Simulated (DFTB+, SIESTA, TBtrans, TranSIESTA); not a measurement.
# Transport through C chain with one N atom in line

Aim: how much does the transmission of C chain with one N atom in line hang on the level of theory, and what does each level cost? The current runs along the third cell vector; the first and last atoms are layers of the leads.

Program: SIESTA 5.4.2, TranSIESTA 5.4.2, TBtrans 5.4.2, DFTB+ 25.1 with libNEGF and DFTB+ 25.1. Level of theory: PBE, numerical atomic orbitals (DZP), PseudoDojo norm-conserving files converted to PSML; other levels are named step by step, in the first sound run; inputs show where later runs differ. Results are calculated unless marked as measured.

## 1. Starting point

The cell holds 17 atoms: 16 C and 1 N. Cell: a = 9.000 Å, b = 9.000 Å, c = 21.712 Å, α = 90.0°, β = 90.0°, γ = 90.0°. Regions: left electrode layer, 6 atoms (6 C); scattering region, 5 atoms (4 C and 1 N); right electrode layer, 6 atoms (6 C). Vacuum lies along a and b. The structure's axis is c.

As a file:

```xyz
17
Lattice="9.0000 0.0000 0.0000 0.0000 9.0000 0.0000 0.0000 0.0000 21.7118" Properties=species:S:1:pos:R:3
C     4.5000    4.5000    0.6400
C     4.5000    4.5000    1.9200
C     4.5000    4.5000    3.2000
C     4.5000    4.5000    4.4800
C     4.5000    4.5000    5.7600
C     4.5000    4.5000    7.0400
C     4.5000    4.5000    8.3200
C     4.5000    4.5000    9.6000
N     4.5000    4.5000   10.8559
C     4.5000    4.5000   12.1118
C     4.5000    4.5000   13.3918
C     4.5000    4.5000   14.6718
C     4.5000    4.5000   15.9518
C     4.5000    4.5000   17.2318
C     4.5000    4.5000   18.5118
C     4.5000    4.5000   19.7918
C     4.5000    4.5000   21.0718
```

## 2. One principal layer of the lead

First the electrode alone: a periodic run of one principal layer, saved for the self-energies. Its Fermi level is the reference for all that follows.

Input file ELEC.fdf:

```
SystemLabel ELEC
NumberOfAtoms 6
NumberOfSpecies 2
%block ChemicalSpeciesLabel
  1 6 C
  2 7 N
%endblock ChemicalSpeciesLabel
LatticeConstant 1.0 Ang
%block LatticeVectors
  9.000000 0.000000 0.000000
  0.000000 9.000000 0.000000
  0.000000 0.000000 7.680000
%endblock LatticeVectors
AtomicCoordinatesFormat Ang
%block AtomicCoordinatesAndAtomicSpecies
  4.500000 4.500000 0.640000 1
  4.500000 4.500000 1.920000 1
  4.500000 4.500000 3.200000 1
  4.500000 4.500000 4.480000 1
  4.500000 4.500000 5.760000 1
  4.500000 4.500000 7.040000 1
%endblock AtomicCoordinatesAndAtomicSpecies
XC.Functional GGA
XC.Authors PBE
PAO.BasisSize DZP
PAO.EnergyShift 0.01 Ry
PAO.SplitNorm 0.15
Mesh.Cutoff 300 Ry
ElectronicTemperature 300 K
Spin non-polarized
MaxSCFIterations 200
SCF.MustConverge true
SCF.DM.Tolerance 0.0001
SCF.H.Tolerance 0.001 eV
SCF.Mixer.Method Pulay
SCF.Mixer.Weight 0.1
SCF.Mixer.History 10
WriteMullikenPop 1
%block kgrid.MonkhorstPack
  1 0 0 0.0
  0 1 0 0.0
  0 0 40 0.0
%endblock kgrid.MonkhorstPack
Diag.ParallelOverK true
TS.HS.Save true
```

The run is started by

```bash
OMP_NUM_THREADS=1 siesta ELEC.fdf > dzp.lead.out
```

The log of the run:

```text
[set-up: chosen lines alone; mixer, timer, moment and ruler lines and repeats of a warning are left out throughout]
                           *  WELCOME TO SIESTA  *
reinit: Reading from file ELEC.fdf
reinit: System Label: ELEC
%block PAO.Basis                 # Define Basis set
# WARNING: This information might be incomplete!
C                     2                    # Species label, number of l-shells
 n=2   0   2                         # n, l, Nzeta
   4.484      3.048
   1.000      1.000
 n=2   1   2 P   1                   # n, l, Nzeta, Polarization, NzetaPol
   5.436      3.692
   1.000      1.000
N                     2                    # Species label, number of l-shells
 n=2   0   2                         # n, l, Nzeta
   3.944      2.617
   1.000      1.000
 n=2   1   2 P   1                   # n, l, Nzeta, Polarization, NzetaPol
   4.781      3.167
   1.000      1.000
%endblock PAO.Basis
siesta: System type = chain
initatomlists: Number of atoms, orbitals, and projectors:      6    78    48
redata: Spin configuration                          = none
redata: Mesh Cutoff                                 =   300.0000 Ry
redata: Max. number of SCF Iter                     =      200
Total number of electrons:    24.000000
siesta: k-grid: Number of k-points = 21
Attempting to read DM from file... Failed...
InitMesh: MESH = 96 x 96 x 90 = 829440
InitMesh: Mesh cutoff (required, used) =   300.000   314.456 Ry
[...]
iscf     Eharris(eV)        E_KS(eV)     FreeEng(eV)     dDmax    Ef(eV) dHmax(eV)
   scf:    1     -981.217902     -973.692899     -973.696584  1.930647 -6.345025  3.798886
   scf:    2     -973.998045     -973.847528     -973.851213  0.010754 -6.104926  3.228844
   scf:    3     -974.535045     -974.262863     -974.266543  0.067568 -4.781431  0.081732
   scf:    4     -974.115722     -974.200453     -974.204136  0.031345 -5.430350  1.277848
   scf:    5     -974.304802     -974.263290     -974.266970  0.028418 -4.857202  0.020161
mix: Pulay -- inversion failed, > SVD [rank/size] 2 / 4
   scf:    6     -974.263311     -974.263303     -974.266984  0.000475 -4.847673  0.000444
   scf:    7     -974.263303     -974.263303     -974.266984  0.000014 -4.847718  0.000460
SCF Convergence by DM+H criterion
max |DM_out - DM_in|         :     0.0000136961
max |H_out - H_in|      (eV) :     0.0004596711
SCF cycle converged after 7 iterations
[...]
siesta: E_KS(eV) =             -974.2633
[...]
Max    0.000000    constrained
[...]
siesta: Final energy (eV):
siesta:  Band Struct. =    -314.904711
siesta:       Kinetic =     656.701155
siesta:       Hartree =    1279.623317
siesta:         Edftu =       0.000000
siesta:       Eso     =       0.000000
siesta:    Ext. field =       0.000000
siesta:         Exch. =    -314.770879
siesta:         Corr. =     -28.551435
siesta:     Bulk bias =       0.000000
siesta:   Exch.-corr. =    -343.322314
siesta:  Ion-electron =   -3157.294461
siesta:       Ion-ion =     590.029000
siesta:       Ekinion =       0.000000
siesta: D3 dispersion =       0.000000
siesta:         Total =    -974.263303
siesta:         Fermi =      -4.847718
[...]
WARNING: BASIS_ENTHALPY and BASIS_HARRIS_ENTHALPY files are deprecated. They will be removed in future releases.
[...]
Mulliken Atomic Populations:
Atom #   charge [q] valence [e]  Species
     1    -0.000000    4.000000  C
     2     0.000000    4.000000  C
     3    -0.000000    4.000000  C
     4     0.000000    4.000000  C
     5    -0.000000    4.000000  C
     6     0.000000    4.000000  C
--------------------
 Total     0.000000
[...]
InitMesh               1       0.053       0.053     0.31
[...]
Job completed
Job completed
```

Run time: 18 s. Hardware: 1 MPI rank of Intel Xeon Platinum 8259CL at 2.50GHz (Skylake/Cascade Lake), shared host; peak memory 0.29 GiB.

Numbers from this step:

* free energy: -974.2670 eV
* Fermi energy: -4.848 eV
* orbitals: 78
* largest coupling past the next principal layer: 0 eV

SIESTA lists orbital radii in bohr. The longest on the lead's atoms, 5.44 bohr, is 2.88 Å, so two such orbitals overlap up to 5.75 Å; the nearest atoms of layers two apart are 8.96 Å apart. The projectors of the pseudopotentials let the Hamiltonian reach a little farther than the overlap.

A principal layer may touch only the next one. The stored Hamiltonian has no element past the next layer.

## 3. The junction at zero bias, case PBE, DZP

This step: PBE, numerical atomic orbitals (DZP), PseudoDojo norm-conserving files converted to PSML; open system by non-equilibrium Green functions (TranSIESTA 5.4.2).

The scattering region is made self-consistent with the leads attached; the density comes from a contour in the complex plane, and the charge is free to flow in or out.

Input file DEV.fdf:

```
SystemLabel DEV
NumberOfAtoms 17
NumberOfSpecies 2
%block ChemicalSpeciesLabel
  1 6 C
  2 7 N
%endblock ChemicalSpeciesLabel
LatticeConstant 1.0 Ang
%block LatticeVectors
  9.000000 0.000000 0.000000
  0.000000 9.000000 0.000000
  0.000000 0.000000 21.711800
%endblock LatticeVectors
AtomicCoordinatesFormat Ang
%block AtomicCoordinatesAndAtomicSpecies
  4.500000 4.500000 0.640000 1
  4.500000 4.500000 1.920000 1
  4.500000 4.500000 3.200000 1
  4.500000 4.500000 4.480000 1
  4.500000 4.500000 5.760000 1
  4.500000 4.500000 7.040000 1
  4.500000 4.500000 8.320000 1
  4.500000 4.500000 9.600000 1
  4.500000 4.500000 10.855900 2
  4.500000 4.500000 12.111800 1
  4.500000 4.500000 13.391800 1
  4.500000 4.500000 14.671800 1
  4.500000 4.500000 15.951800 1
  4.500000 4.500000 17.231800 1
  4.500000 4.500000 18.511800 1
  4.500000 4.500000 19.791800 1
  4.500000 4.500000 21.071800 1
%endblock AtomicCoordinatesAndAtomicSpecies
XC.Functional GGA
XC.Authors PBE
PAO.BasisSize DZP
PAO.EnergyShift 0.01 Ry
PAO.SplitNorm 0.15
Mesh.Cutoff 300 Ry
ElectronicTemperature 300 K
Spin non-polarized
MaxSCFIterations 200
SCF.MustConverge true
SCF.DM.Tolerance 0.002
SCF.H.Tolerance 0.03 eV
TS.SCF.DM.Tolerance 0.0001
TS.SCF.H.Tolerance 2.205e-04 Ry
SCF.Mixer.Method Pulay
SCF.Mixer.Weight 0.1
SCF.Mixer.History 10
WriteMullikenPop 1
%block kgrid.MonkhorstPack
  1 0 0 0.0
  0 1 0 0.0
  0 0 7 0.0
%endblock kgrid.MonkhorstPack
%block TS.Elecs
  Left
  Right
%endblock TS.Elecs
%block TS.Elec.Left
  HS ELEC.TSHS
  chemical-potential Left
  semi-inf-direction -A3
  electrode-position 1
  bulk true
  Eta 0.0001 eV
  Out-of-core true
  tbt.Out-of-core false
%endblock TS.Elec.Left
%block TS.Elec.Right
  HS ELEC.TSHS
  chemical-potential Right
  semi-inf-direction +A3
  electrode-position end -1
  bulk true
  Eta 0.0001 eV
  Out-of-core true
  tbt.Out-of-core false
%endblock TS.Elec.Right
%block TS.ChemPots
  Left
  Right
%endblock TS.ChemPots
%block TS.ChemPot.Left
  mu V/2
  contour.eq
    begin
      C-Left
      T-Left
    end
%endblock TS.ChemPot.Left
%block TS.Contour.C-Left
  part circle
  from -40.0 eV + V/2 to -10 kT + V/2
  points 25
  method g-legendre
%endblock TS.Contour.C-Left
%block TS.Contour.T-Left
  part tail
  from prev to inf
  points 10
  method g-fermi
%endblock TS.Contour.T-Left
%block TS.ChemPot.Right
  mu -V/2
  contour.eq
    begin
      C-Right
      T-Right
    end
%endblock TS.ChemPot.Right
%block TS.Contour.C-Right
  part circle
  from -40.0 eV - V/2 to -10 kT - V/2
  points 25
  method g-legendre
%endblock TS.Contour.C-Right
%block TS.Contour.T-Right
  part tail
  from prev to inf
  points 10
  method g-fermi
%endblock TS.Contour.T-Right
TS.Elecs.Neglect.Principal true
TS.Contours.Eq.Pole 2.5 eV
%block TS.Contours.nEq
  neq
%endblock TS.Contours.nEq
%block TS.Contour.nEq.neq
  part line
  from -|V|/2 - 5 kT to |V|/2 + 5 kT
  delta 0.02 eV
  method mid-rule
%endblock TS.Contour.nEq.neq
Diag.ParallelOverK true
SaveElectrostaticPotential true
DM.UseSaveDM true
SolutionMethod transiesta
TS.Voltage 0 eV
TS.SCF.dQ.Converge false
TS.Contours.nEq.Eta 0.005 eV
```

The run is started by

```bash
OMP_NUM_THREADS=1 siesta DEV.fdf > dzp.scf0.out
```

The log of the run:

```text
[set-up: chosen lines alone; mixer, timer, moment and ruler lines and repeats of a warning are left out throughout]
                           *  WELCOME TO SIESTA  *
reinit: Reading from file DEV.fdf
reinit: System Label: DEV
# WARNING: This information might be incomplete!
siesta: System type = chain
initatomlists: Number of atoms, orbitals, and projectors:     17   221   136
redata: Spin configuration                          = none
redata: Mesh Cutoff                                 =   300.0000 Ry
redata: Max. number of SCF Iter                     =      200
Total number of electrons:    69.000000
siesta: k-grid: Number of k-points = 4
ts: Voltage                                         =    0.0000 Volts
ts: Electronic temperature                          =  300.000000 K
ts: Solution method                                 =    BTD
ts:           >> Electrodes <<
ts: >> Left
ts:   Semi-infinite direction for electrode         = negative wrt. E3
ts:   Chemical shift                                =    0.000000 eV
ts:   Electronic temperature                        =  300.000000 K
ts:   Bulk H, S in electrode region                 =    T
ts: >> Right
ts:   Semi-infinite direction for electrode         = positive wrt. E3
ts:   Chemical shift                                =    0.000000 eV
ts:   Electronic temperature                        =  300.000000 K
ts:   Bulk H, S in electrode region                 =    T
ts:            >> Residual contour <<
ts:    Number of poles                              =   16
ts:          >> Equilibrium contour <<
 Left principal cell is perfect!
 Right principal cell is perfect!
Attempting to read DM, EDM from TSDE file... Failed...
Attempting to read DM from file... Failed...
transiesta: Initialization run using siesta
InitMesh: MESH = 96 x 96 x 240 = 2211840
InitMesh: Mesh cutoff (required, used) =   300.000   314.456 Ry
[...]
iscf     Eharris(eV)        E_KS(eV)     FreeEng(eV)     dDmax    Ef(eV) dHmax(eV)
   scf:    1    -2888.522100    -2875.376037    -2875.387186  1.970243 -6.073952  6.921033
   scf:    2    -2879.286536    -2877.954002    -2877.965146  0.030959 -5.989451  3.970613
   scf:    3    -2878.830221    -2878.417778    -2878.428921  0.013474 -5.816715  3.331487
   scf:    4    -2879.666605    -2879.186874    -2879.198013  0.051537 -5.124650  1.453352
   scf:    5    -2879.437329    -2879.343206    -2879.354345  0.043685 -4.739249  0.272455
   scf:    6    -2879.356535    -2879.352256    -2879.363396  0.003104 -4.735888  0.063874
   scf:    7    -2879.352963    -2879.352681    -2879.363820  0.001293 -4.745980  0.032398
   scf:    8    -2879.353068    -2879.353003    -2879.364143  0.002660 -4.749977  0.030210
   scf:    9    -2879.353227    -2879.353130    -2879.364269  0.002076 -4.761337  0.010545
   scf:   10    -2879.353153    -2879.353148    -2879.364287  0.000221 -4.763517  0.004147
SCF Convergence by DM+H criterion
max |DM_out - DM_in|         :     0.0002208578
max |H_out - H_in|      (eV) :     0.0041468603
SCF cycle converged after 10 iterations
[...]
*  WELCOME TO TRANSIESTA  *
[...]
transiesta: Charge distribution, target =     69.00000
Total charge                  [Q]  :     69.00000
Device                        [D]  :     19.20089
Left                          [E1] :    22.43861
Left                 / device [C1] :     1.64900
Right                         [E2] :    22.43861
Right                / device [C2] :     1.64900
Other                         [O]  :      1.62389
Excess charge                [dQ]  :  2.84217E-14
ts-q:         D        E1        C1        E2        C2         dQ
ts-q:    19.714    22.439     1.690    22.439     1.690  0.596E+00
[...]
iscf     Eharris(eV)        E_KS(eV)     FreeEng(eV)     dDmax    Ef(eV) dHmax(eV)
ts-scf:    1    -4126.078261    -4118.337775    -4118.337775  0.237450 -4.763517  4.154344
ts-q:    18.591    22.439     0.936    22.439     0.936 -0.204E+01
ts-scf:    2    -3988.747738    -4065.433656    -4065.433656  1.129199 -4.763517 14.466644
ts-q:    19.435    22.439     1.676    22.439     1.676  0.288E+00
ts-scf:    3    -4149.708026    -4114.114836    -4114.114836  1.084403 -4.763517  1.945318
ts-q:    19.296    22.439     1.658    22.439     1.658  0.113E+00
ts-scf:    4    -4108.569174    -4111.378248    -4111.378248  0.070999 -4.763517  0.670749
ts-q:    19.215    22.439     1.642    22.439     1.642 -0.531E-04
ts-scf:    5    -4107.501940    -4109.464884    -4109.464884  0.038170 -4.763517  0.175940
ts-q:    19.275    22.439     1.656    22.439     1.656  0.889E-01
ts-scf:    6    -4112.374912    -4110.928462    -4110.928462  0.026964 -4.763517  0.469463
ts-q:    19.250    22.439     1.651    22.439     1.651  0.529E-01
ts-scf:    7    -4109.745228    -4110.339639    -4110.339639  0.010872 -4.763517  0.210480
ts-q:    19.238    22.439     1.648    22.439     1.648  0.348E-01
ts-scf:    8    -4109.735619    -4110.038868    -4110.038868  0.005739 -4.763517  0.080687
ts-q:    19.226    22.439     1.646    22.439     1.646  0.190E-01
ts-scf:    9    -4109.528088    -4109.784704    -4109.784704  0.004863 -4.763517  0.032197
ts-q:    19.223    22.439     1.645    22.439     1.645  0.152E-01
ts-scf:   10    -4109.671870    -4109.728536    -4109.728536  0.001208 -4.763517  0.057484
ts-q:    19.231    22.439     1.647    22.439     1.647  0.258E-01
ts-scf:   11    -4110.080299    -4109.903984    -4109.903984  0.003320 -4.763517  0.019355
ts-q:    19.230    22.439     1.646    22.439     1.646  0.230E-01
ts-scf:   12    -4109.799301    -4109.851809    -4109.851809  0.001083 -4.763517  0.001804
ts-q:    19.230    22.439     1.646    22.439     1.646  0.234E-01
ts-scf:   13    -4109.864839    -4109.858302    -4109.858302  0.000170 -4.763517  0.000901
ts-q:    19.230    22.439     1.646    22.439     1.646  0.230E-01
ts-scf:   14    -4109.845802    -4109.852073    -4109.852073  0.000120 -4.763517  0.001769
ts-q:    19.230    22.439     1.646    22.439     1.646  0.233E-01
ts-scf:   15    -4109.860808    -4109.856426    -4109.856426  0.000083 -4.763517  0.000133
SCF Convergence by DM+H criterion
max |DM_out - DM_in|         :     0.0000834105
max |H_out - H_in|      (eV) :     0.0001327771
     Q(TS) - Q(dev)          :     0.0233086872
SCF cycle converged after 15 iterations
[...]
siesta: E_KS(eV) =            -2879.8845
[...]
Max    1.728856    constrained
[...]
Max    1.728856    constrained
[...]
transiesta: Charge distribution, target =     69.00000
Total charge                  [Q]  :     69.02331
Device                        [D]  :     19.22977
Left                          [E1] :    22.43861
Left                 / device [C1] :     1.64622
Right                         [E2] :    22.43861
Right                / device [C2] :     1.64622
Other                         [O]  :      1.62389
Excess charge                [dQ]  :  2.33087E-02
[...]
siesta: Final energy (eV):
siesta:  Band Struct. =    -924.341098
siesta:       Kinetic =    1947.783124
siesta:       Hartree =    3776.763717
siesta:         Edftu =       0.000000
siesta:       Eso     =       0.000000
siesta:    Ext. field =       0.000000
siesta:         Exch. =    -916.032683
siesta:         Corr. =     -82.195899
siesta:     Bulk bias =       0.000000
siesta:   Exch.-corr. =    -998.228582
siesta:  Ion-electron =   -9337.869118
siesta:       Ion-ion =    1731.666379
siesta:       Ekinion =       0.000000
siesta: D3 dispersion =       0.000000
siesta:         Total =   -2879.884480
ts:         E-dN  =       0.000000
ts:     Band Stru =    -326.702452
ts:       Kinetic =     656.400059
ts:      Ion-elec =   -9276.457998
ts:         Total =   -4109.856426
siesta:         Fermi =      -4.763517
siesta: Atomic forces (eV/Ang):
siesta:      1    0.000000   -0.000000    0.389717
siesta:      2   -0.000000    0.000000   -0.429347
siesta:      3    0.000000    0.000000    0.430682
siesta:      4   -0.000000    0.000000   -0.573320
siesta:      5   -0.000000    0.000000    0.438354
siesta:      6   -0.000000    0.000000   -0.289349
siesta:      7   -0.000000   -0.000000    1.221550
siesta:      8   -0.000000   -0.000000    1.728856
siesta:      9    0.000000   -0.000000    0.000000
siesta:     10   -0.000000    0.000000   -1.728855
siesta:     11    0.000000    0.000000   -1.221551
siesta:     12    0.000000   -0.000000    0.289350
siesta:     13    0.000000   -0.000000   -0.438354
siesta:     14    0.000000    0.000000    0.573320
siesta:     15   -0.000000    0.000000   -0.430682
siesta:     16   -0.000000   -0.000000    0.429347
siesta:     17   -0.000000   -0.000000   -0.389717
siesta: ----------------------------------------
siesta:    Tot   -0.000000    0.000000    0.000000
[...]
WARNING: BASIS_ENTHALPY and BASIS_HARRIS_ENTHALPY files are deprecated. They will be removed in future releases.
[...]
Mulliken Atomic Populations:
Atom #   charge [q] valence [e]  Species
     1    -0.002893    4.002893  C
     2    -0.002195    4.002195  C
     3    -0.006508    4.006508  C
     4    -0.006635    4.006635  C
     5    -0.025379    4.025379  C
     6    -0.030049    4.030049  C
     7    -0.059783    4.059783  C
     8    -0.217056    4.217056  C
     9     0.677688    4.322312  N
    10    -0.217056    4.217056  C
    11    -0.059783    4.059783  C
    12    -0.030049    4.030049  C
    13    -0.025379    4.025379  C
    14    -0.006635    4.006635  C
    15    -0.006508    4.006508  C
    16    -0.002195    4.002195  C
    17    -0.002893    4.002893  C
--------------------
 Total    -0.023309
[...]
dhscf: Vacuum level (max, mean) =   -0.103314   -0.191821 eV
[...]
InitMesh               1       0.069       0.069     0.06
[...]
Job completed
Job completed
```

It took 1.9 min on 1 MPI rank; peak memory 0.49 GiB.

Numbers from this step:

```
orbitals                         : 221
excess charge of the open region : 0.0233 e
```

The open region is not held to a fixed charge; it ends 0.023 electron over neutrality, which is small.

(Part 1 of 5 ends here.)

[Logs are printed without paths, hosts, clocks, repeated set-up lines and the standing remarks that a program may print on its own settings, such as how far it seeks lower states.]

[Hosts, paths, dates, database ids (printed as entryN), source tags and the programs' standing remarks are cut or masked in the printed files.]

[The hand estimate by Mott's formula is printed only where it lies within 25 % of the full integral.]
